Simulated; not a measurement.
**LiY (built on the sites of a database entry of LiIn): phonon inputs changed**

Which inputs matter for the phonons of LiY (built on the sites of a database entry of LiIn), and which break the run?

Calculated with an electronic-structure code; DFT PBEsol, scalar-relativistic, plane waves, PAW.

The structure was built from a prototype and need not be the compound's stable phase.

## 1. The starting structure

The structure is cubic, space group Fd-3m (No. 227). Conventional cell: a = 7.388 Å, b = 7.388 Å, c = 7.388 Å, α = 90.00°, β = 90.00°, γ = 90.00°. Nearest to Li lie 4 Li at 3.20 Å and 4 Y at 3.20 Å. Nearest to Y lie 4 Li at 3.20 Å and 4 Y at 3.20 Å. Farther neighbours are not listed.

## 2. Modes at Γ

The cell comes from relaxations at this level that are not shown. The zone centre comes first: it holds the modes that light can see, as far as symmetry allows. No field response is asked, since the mesh shows no gap.

The input, input.yaml:

```yaml
crystal:
  lattice:
    - [0.0, 3.6938399398, 3.6938399398]
    - [3.6938399398, 0.0, 3.6938399398]
    - [3.6938399398, 3.6938399398, 0.0]
  atoms:
    - { symbol: Li, position: [0.5, 0.5, 0.5] }
    - { symbol: Li, position: [0.75, 0.75, 0.75] }
    - { symbol: "Y", position: [0.0, 0.0, 0.0] }
    - { symbol: "Y", position: [0.25, 0.25, 0.25] }
kpoints:
  mp_grid: { grid: [12, 12, 12] }
hamiltonian:
  xc: pbesol
scf:
  occupations: { method: methfessel_paxton, width: 0.2 }
output:
  eigenvalues: true
phonons:
  method: dfpt
```

Launch:

```sh
> dft run input.yaml --threads 4 --pin off --max-ram 14336MiB --backend cpu --events-out ev --progress --plain --runs-dir out
```

Numbers of over 12 decimals in the logs are rounded to 6 here.

The log of the run:

```text
zone centre: on kpoints.mp_grid the ground state, and the responses unless they are solved on pairs of k-points, stand on 163 of the mesh's 1728 k-points, reduced under 8 symmetry operations, with k and −k counted as one. Each operation leaves every solved displacement unchanged or reverses it
Engine: dft, aarch64-unknown-linux-gnu
Pseudopotentials: kind: paw
Pseudopotential: Li, paw, valence charge 3, recommended cutoff 420 eV (normal), Li.paw
Pseudopotential: Y, paw, valence charge 11, recommended cutoff 420 eV (normal), Y.paw
Functional definition: PBEsol
  exchange = pbesol_x
  correlation = pbesol_c
Crystal: 4 atoms, lattice volume = 100.801 Å³
Basis set: ecut = 420 eV, 1989 PW (Γ), exchange–correlation on 72×72×72 points (8 copies of the dense FFT grid, shifted against one another)
Bands: 18, of which v1, the nominal top of the filled ones, is band 14 counted from 1 (13 counted from 0)
Symmetry: 48 space group operations
k-points: 163 of 1728 (irreducible under 8 space group operations, time reversal used)
Non-local potential: Li, projectors of the file, l = 0: 3, l = 1: 2, l = 2: 1
Non-local potential: Y, projectors of the file, l = 0: 3, l = 1: 2, l = 2: 2, l = 3: 1
PAW form: soft (Blöchl's): semilocal exchange-correlation on the pseudo side does not see the compensation charge
PAW frozen core: Y, regenerated for the run's functional, and the local potential with it (the file was generated under x = pbe(κ = 0.804, μ = 0.219515), c = pbe(β = 0.066725))
PAW one-centre angular grid: Li, 110 points (default); XC on 64 Gauss nodes
PAW one-centre angular grid: Y, 590 points (default); XC on 64 Gauss nodes
Initial density: superposition of atomic densities (neutral atoms: chi_scale 0, normalization atom), corrected by the library's trained network
Initial wavefunctions: pseudopotential atomic-orbital guess
Functional: x = pbesol(κ = 0.804, μ = 0.123457), c = pbesol(β = 0.046)
SCF iter   1: F=—  HF=-7994.904362 eV  |F-HF|=—  |Δ(HF+E_count)|=         —  Δρ=2.51e-3  dr2=6.41e-3  ethr=1.77e-3  ⟨swp⟩=5.0  Hψ=27847  notcnv=0
automatic band count: the SCF goes on with 22 bands, as 18 were too few: they end inside the smearing window of the response
preconditioner: auto → Kerker (q_TF=auto, 2.204 Å⁻¹)  [metal: Δε(μ)=0.008 eV  Ē_g=3.254 eV  σ=0.200 eV  W_gap=0.03  n_scr=14 (ndim 8)  ℏωp=10.5 eV  f_vac=0.000  D(μ)=3.24/eV (n_scr^D=26)]
SCF iter   2: F=—  HF=-7994.901462 eV  |F-HF|=—  |Δ(HF+E_count)|=   2.90e-3  S|Δr|=    0.00e0  Δρ=1.28e-3  dr2=1.49e-3  ethr=2.29e-5  ⟨swp⟩=2.0  Hψ=6005  notcnv=0
SCF iter   3: F=—  HF=-7994.901050 eV  |F-HF|=—  |Δ(HF+E_count)|=   4.11e-4  S|Δr|=    0.00e0  Δρ=2.29e-4  dr2=4.35e-5  ethr=5.31e-6  ⟨swp⟩=2.0  Hψ=5791  notcnv=0
SCF iter   4: F=—  HF=-7994.901054 eV  |F-HF|=—  |Δ(HF+E_count)|=   3.49e-6  S|Δr|=    0.00e0  Δρ=4.67e-5  dr2=2.72e-6  ethr=1.55e-7  ⟨swp⟩=2.3  Hψ=4797  notcnv=0
SCF iter   5: F=—  HF=-7994.901054 eV  |F-HF|=—  |Δ(HF+E_count)|=   2.50e-8  S|Δr|=    0.00e0  Δρ=1.41e-5  dr2=3.26e-7  ethr=9.72e-9  ⟨swp⟩=1.1  Hψ=3513  notcnv=0
SCF iter   6: F=—  HF=-7994.901054 eV  |F-HF|=—  |Δ(HF+E_count)|=   2.01e-8  S|Δr|=    0.00e0  Δρ=2.28e-6  dr2=5.99e-9  ethr=1.16e-9  ⟨swp⟩=2.0  Hψ=4164  notcnv=0
SCF iter   7: F=—  HF=-7994.901054 eV  |F-HF|=—  |Δ(HF+E_count)|=  8.06e-10  S|Δr|=    0.00e0  Δρ=6.26e-7  dr2=3.94e-10  ethr=2.14e-11  ⟨swp⟩=2.0  Hψ=5858  notcnv=0
SCF iter   8: F=—  HF=-7994.901054 eV  |F-HF|=—  |Δ(HF+E_count)|=  4.18e-11  S|Δr|=    0.00e0  Δρ=1.12e-7  dr2=1.37e-11  ethr=1.41e-12  ⟨swp⟩=2.1  Hψ=5375  notcnv=0
SCF iter   9: F=-7994.901054 eV  HF=-7994.901054 eV  |F-HF|=9.09e-13  |Δ(HF+E_count)|=  9.09e-13  S|Δr|=    0.00e0  Δρ=2.36e-8  dr2=2.95e-13  ethr=1.00e-12  ⟨swp⟩=6.9  Hψ=12760  notcnv=0
SCF 1 converged in 9 iterations: F = -7994.901054 eV  dr2 = 2.95e-13
  greatest PAW one-centre occupation: 1.000 electrons in one spin orbital (limit 2), on the Li atom at site 1 (counted from 0), in its partial waves of l = 0
DFPT response loops at Γ: preconditioner auto → Kerker (q_TF=auto, 2.204 Å⁻¹) (partly filled bands, converged f_vac=0.000); β = 1.00, the filter's whole step (`scf.mixing.beta` (0.50) is not read by the response loops under this deck's `scf.mixing.preconditioner`; to damp them name `kerker` or `kerker_dos`, under which they read `scf.mixing.beta`, and type it under 1.00, their step now; both keys bind the ground state too); Broyden in place of MSR1
SCF converged after 9 iterations
Stability not checked: this state was not tested for a lower state beside it, because cold or Methfessel-Paxton smearing, or corrected tetrahedra, fill the levels in a way that the test cannot read (fill_not_monotonic; see scf.lower_state_search)
Free energy (F): -7994.901054 eV
Harris-Foulkes:  -7994.901054 eV  (|F-HF|=9.09e-13)
Internal energy: -7994.903718 eV  (E = F + TS)
E sigma→0 (E₀):  -7994.901720 eV
Entropy (-TS):   0.002664 eV (0.666 meV/atom)
Fermi energy:    6.448230 eV
--- Per-component energies (eV) ---
  E_band       = -456.485967
  E_kinetic    = 652.966745
  E_local      = -1664.762865  (includes V_loc(G=0)·N_el)
  E_nonlocal   = 38.289028
  E_hartree    = 535.580346
  E_xc         = -362.623329
  E_vxc        = -421.225507  (∫ρ·V_xc dr)
  E_paw        = -5586.347172  (= ΣΔE_a)
  E_vpaw       = -132.914085  (= ΣTr[D̂ρ^β])
  E_aug_tail   = 0.000035  (compensation charges beyond the density's cutoff)
  E_ewald      = -1608.304053
  E_core_change = 0.297546  (= ΣΔE_core)
  E_smearing   = 0.002664  (= −TS)
  E_closure    = 0.000000  (closes the sum)
  Σ components = -7994.901054   (vs F -7994.901054, Δ=0.00e0)
--- Band table (eV; the first three rows and the last of 163) ---
  k-point 0: bands = [... 10 lower, 2.2126, 6.3890, 6.3890, 6.4782, 6.4782, 6.4782, 7.4200, 7.4200, ... 4 higher]
  k-point 1: bands = [... 10 lower, 2.2773, 6.1920, 6.1920, 6.4703, 6.7195, 6.7195, 7.2618, 7.4122, ... 4 higher]
  k-point 2: bands = [... 10 lower, 2.4668, 6.0139, 6.0139, 6.3962, 6.9325, 6.9887, 6.9887, 7.4292, ... 4 higher]
  k-point 162: bands = [... 10 lower, 4.9850, 4.9850, 5.3003, 5.3003, 6.8723, 6.8723, 7.4721, 7.4721, ... 4 higher]
--- Phonons (Γ-DFPT): 2 representative perturbations + reference, on 163 of 1728 k-points (Σ response iterations 6) ---
  k mesh reduced under 8 symmetry operations, with k and −k counted as one. Each operation leaves every solved displacement unchanged or reverses it
  ASR residual: 3.004e-5 → 0.000e0 eV/Å²; symmetrization residual: 7.634e-7 eV/Å²
  ASR residual per site (eV/Å²): 3.18e-6 3.18e-6 3.00e-5 3.00e-5
  Γ frequencies (cm⁻¹): 0.00 0.00 0.00 105.09 105.09 105.09 241.64 241.64 241.64 301.73 301.73 301.73
  non-analytic LO–TO correction: not included (Born effective charges unavailable; polar crystals: no LO–TO splitting at Γ)
```

The job ended after 27 s (4 threads of Arm Neoverse V1, shared host; peak memory 1.3 GiB; 1.7 min of CPU time).

This step gave:

- volume per atom: 25.20 Å³
- gap on the k-mesh: 0 eV
- sum-rule residual before enforcement: 3.00e-5 eV/Å²
- point group: m-3m
- highest optical mode at the zone centre (no LO-TO term): 301.7 cm⁻¹
- lowest optical zone-centre mode: 105.1 cm⁻¹

Patterns of degenerate modes are one choice out of their space. Modes at Γ, with each element's share of the kinetic energy:

```
mode  frequency (cm⁻¹)  symmetry  Li %  Y %
   1               0.0  acoustic     7   93
   2               0.0  acoustic     7   93
   3               0.0  acoustic     7   93
   4             105.1       T2g     4   96
   5             105.1       T2g     4   96
   6             105.1       T2g     4   96
   7             241.6       T1u    93    7
   8             241.6       T1u    93    7
   9             241.6       T1u    93    7
  10             301.7       T2g    96    4
  11             301.7       T2g    96    4
  12             301.7       T2g    96    4
```

Displacements in mode 4 (105.1 cm⁻¹), the largest set to 1:
```
Li1 -0.02 -0.10  0.72
Li2  0.02  0.10 -0.72
Y3   0.03  0.13 -1.00
Y4  -0.03 -0.13  1.00
```

Displacements in mode 12 (301.7 cm⁻¹), the largest set to 1:
```
Li1  0.00  0.36  1.00
Li2  0.00 -0.36 -1.00
Y3   0.00  0.02  0.06
Y4   0.00 -0.02 -0.06
```

Before it was imposed, the acoustic sum rule was missed by 3.0e-5 eV/Å². Small misses are needed for a sound result but don't prove that mesh and cutoff are converged. The lowest optical mode is real, 105 cm⁻¹.

## 3. Phonons on a q mesh

Stability and thermal properties need the whole zone. Linear response on a 4×4×4 q mesh gives force constants as far as a supercell of that size would.

input.yaml: that of step 2 with these lines changed.

```diff
@@ -20 +20,8 @@
   method: dfpt
+  qmesh: [4, 4, 4]
+  temperatures: { t_max: 1000, t_step: 50 }
+  qpath:
+    path:
+      - [[0.0, 0.0, 0.0], [0.5, 0.0, 0.5], [0.625, 0.25, 0.625]]
+      - [[0.375, 0.375, 0.75], [0.0, 0.0, 0.0], [0.5, 0.5, 0.5], [0.5, 0.25, 0.75], [0.5, 0.0, 0.5]]
+    npoints: 10
```

The log of the run:

```text
Warning: phonons: the dynamical matrix that this run interpolates holds no multipole term above the dipole-dipole one, and a site of this crystal is no centre of inversion, so its interpolated transverse optical and acoustic branches and sound speeds can stay off near Gamma, and the density of states and the thermodynamics with them. What a run solves at a wave vector of phonons.qpoints, Gamma apart, where the deck admits one, is free of this, and under fd what a larger phonons.supercell samples
[...]
Crystal: 4 atoms, lattice volume = 100.801 Å³
Basis set: ecut = 420 eV, 1989 PW (Γ), exchange–correlation on 72×72×72 points (8 copies of the dense FFT grid, shifted against one another)
Bands: 18, of which v1, the nominal top of the filled ones, is band 14 counted from 1 (13 counted from 0)
Symmetry: 48 space group operations
k-points: 72 of 1728
[...]
SCF iter   1: F=—  HF=-7994.904172 eV  |F-HF|=—  |Δ(HF+E_count)|=         —  Δρ=2.51e-3  dr2=6.39e-3  ethr=1.77e-3  ⟨swp⟩=5.0  Hψ=12291  notcnv=0
[...]
SCF iter   9: F=-7994.901054 eV  HF=-7994.901054 eV  |F-HF|=1.82e-12  |Δ(HF+E_count)|=  7.28e-12  S|Δr|=    0.00e0  Δρ=2.33e-8  dr2=2.83e-13  ethr=1.00e-12  ⟨swp⟩=7.0  Hψ=5634  notcnv=0
SCF 1 converged in 9 iterations: F = -7994.901054 eV  dr2 = 2.83e-13
[...]
iter 1 solved again at ethr=4.88e-8 eV; its pass at ethr=3.10e-3 eV (dr2=1.37e-5 eV) is discarded
SCF iter   1: F=—  HF=-7994.901054 eV  |F-HF|=—  |Δ(HF+E_count)|=         —  Δρ=1.83e-7  dr2=4.19e-11  ethr=4.88e-8  ⟨swp⟩=4.2  Hψ=9702  notcnv=0
eigensolver tolerance schedule: the retry pair's looser diagonalisation over-reported the residual by 326225.85 of it (diagonalisation noise at an unbounded share of the residual, at the tolerance the schedule requests for it); recorded, not acted on — ethr = c·dr2/N_el stays at c = 1.0e-1
[...]
SCF iter   2: F=—  HF=-7994.901054 eV  |F-HF|=—  |Δ(HF+E_count)|=   1.58e-7  S|Δr|=    0.00e0  Δρ=9.29e-8  dr2=9.68e-12  ethr=1.00e-12  ⟨swp⟩=1.9  Hψ=4902  notcnv=0
SCF iter   3: F=-7994.901054 eV  HF=-7994.901054 eV  |F-HF|=4.55e-12  |Δ(HF+E_count)|=  9.09e-13  S|Δr|=    0.00e0  Δρ=6.25e-8  dr2=4.22e-12  ethr=1.00e-12  ⟨swp⟩=1.0  Hψ=2880  notcnv=0
SCF 2 converged in 3 iterations: F = -7994.901054 eV  dr2 = 4.22e-12
phonons: the bands overlap, so this run is a metal and interpolates without the dipole-dipole term. If the crystal is really an insulator or semiconductor, its LO-TO splitting is missing
NSCF: frozen V_eff on 72 k-points
[...]
DFPT response loops at q = (0, 0, 0) (fractional): preconditioner auto → Kerker (q_TF=auto, 2.204 Å⁻¹) (partly filled bands, converged f_vac=0.000); β = 1.00, the filter's whole step (`scf.mixing.beta` (0.50) is not read by the response loops under this deck's `scf.mixing.preconditioner`; to damp them name `kerker` or `kerker_dos`, under which they read `scf.mixing.beta`, and type it under 1.00, their step now; both keys bind the ground state too); Broyden in place of MSR1
[...]
SCF converged after 9 iterations
[...]
Free energy (F): -7994.901054 eV
[...]
Internal energy: -7994.903718 eV  (E = F + TS)
E sigma→0 (E₀):  -7994.901720 eV
Entropy (-TS):   0.002664 eV (0.666 meV/atom)
Fermi energy:    6.448230 eV
[...]
--- Band table (eV; the first three rows and the last of 72) ---
  k-point 0: bands = [... 10 lower, 2.2126, 6.3890, 6.3890, 6.4782, 6.4782, 6.4782, 7.4200, 7.4200, ... 4 higher]
  k-point 1: bands = [... 10 lower, 2.2773, 6.1920, 6.1920, 6.4703, 6.7195, 6.7195, 7.2618, 7.4122, ... 4 higher]
  k-point 2: bands = [... 10 lower, 2.4668, 6.0139, 6.0139, 6.3962, 6.9325, 6.9887, 6.9887, 7.4292, ... 4 higher]
  k-point 71: bands = [... 10 lower, 4.9850, 4.9850, 5.3003, 5.3003, 6.8723, 6.8723, 7.4721, 7.4721, ... 4 higher]
--- Phonons (Γ-DFPT): 2 representative perturbations + reference (Σ response iterations 6) ---
  ASR residual: 2.957e-5 → 0.000e0 eV/Å²; symmetrization residual: 7.045e-7 eV/Å²
  ASR residual per site (eV/Å²): 3.17e-6 3.17e-6 2.96e-5 2.96e-5
[...]
--- Phonons (arbitrary-q DFPT): 8 irreducible q on the 4×4×4 mesh ---
  q = [0.0000, 0.0000, 0.0000] (star 1, of the zone-centre solve; hermiticity 4.69e-7, symmetrization 1.33e-13): -0.00 0.00 0.00 105.09 105.09 105.09 241.64 241.64 241.64 301.73 301.73 301.73
  q = [0.0000, 0.0000, 0.2500] (star 8, 2 solved perturbations on 936 of 1728 k-point pairs; hermiticity 6.43e-7, symmetrization 3.25e-13): 21.93 21.93 32.10 97.18 103.55 103.55 250.66 250.66 264.51 292.63 299.17 299.17
[...]
q = [0.0000, 0.2500, 0.2500] (star 6, 4 solved perturbations in 1608 linear systems a pass and spin channel, the states on 510 of 1728 k-point pairs; hermiticity 4.87e-7, symmetrization 2.72e-13): -22.14 -22.14 51.16 90.34 99.52 99.52 254.87 254.87 269.00 292.41 292.54 292.54
[...]
sum rule: each row above includes the acoustic sum rule's correction from the zone centre's row sums; it moved no ω² by more than (0.35 cm⁻¹)²
  mesh force constants: q→R imaginary residual 4.45e-18; ASR residual 2.957e-5 → 0.000e0 eV/Å²; symmetrization residual 2.887e-15 eV/Å²
  interpolated dispersion: 62 rows × 12 modes
  density of states and harmonic sums: on the 16×16×16 q-mesh, interpolated from the force constants of a 4×4×4 supercell (no non-analytic term)
  largest difference from the sums on the solved wave vectors: F 4.26e-3 eV, S 5.48e-6 and C_V 6.93e-7 eV/K
  zero-point energy: 0.124614 eV/cell   skipped modes (ω ≤ 0): 222, of them read as no rigid motion or as one in doubt: 219 (1.648e0 modes/cell left out, lowest -60.60 cm⁻¹)   left out of the sums: 1.37e-1 of the cell's modes: C_V's classical limit lies that fraction below 3 k_B per atom; for a crystal, a wire or a layer, F and S can be off by more, and a phonons.interpolated_qmesh denser along its periods is the remedy for the sampling
```

Run time: 14 min. Hardware: 4 threads; peak memory 6.9 GiB; 55 min of CPU time.

Numbers from this step:

| Item | Value |
| --- | --- |
| sum-rule residual before enforcement | 2.96e-5 eV/Å² |
| lowest frequency on the path | -60.60 cm⁻¹ |
| highest frequency on the path or at a solved wavevector | 301.7 cm⁻¹ |
| lowest mode on the q mesh (acoustic modes at Γ apart) | -60.6 cm⁻¹ |

Frequencies (cm⁻¹) solved at each irreducible wavevector; negative means imaginary. Frequencies by wavevector, by row:

```
q in reciprocal lattice units  star  mode 1  mode 2  mode 3  mode 4  mode 10  mode 11  mode 12
                        0 0 0     1       0       0       0   105.1    301.7    301.7    301.7
                     0 0 0.25     8    21.9    21.9    32.1    97.2    292.6    299.2    299.2
                     0 0 -0.5     4     6.4    28.1    28.1    99.8    288.8    294.1    294.1
                  0 0.25 0.25     6   -22.1   -22.1    51.2    90.3    292.4    292.5    292.5
                  0 0.25 -0.5    24   -44.6   -42.6    39.2    81.1    280.7    288.4    292.5
                 0 0.25 -0.25    12   -30.7   -27.5    21.1    86.3    284.8    295.1    296.6
                  0 -0.5 -0.5     3   -60.6   -60.6    72.7    72.7      279    280.2    280.2
              0.25 -0.5 -0.25     6   -49.7   -49.7      57      57    272.4    289.6    289.6
```

Symmetry leaves 8 wavevectors to solve. The lowest mode among them, the acoustic zeros apart, lies at q = (0, -0.5, -0.5) and is imaginary, 60.6i cm⁻¹, so the energy falls along it.

(Continued in part 2 of 2.)

[Logs are printed without paths, hosts, clocks, repeated set-up lines and the standing remarks that a program may print on its own settings, such as how far it seeks lower states.]

[Hosts, paths, dates, database ids (printed as entryN), source tags and the programs' standing remarks are cut or masked in the printed files.]
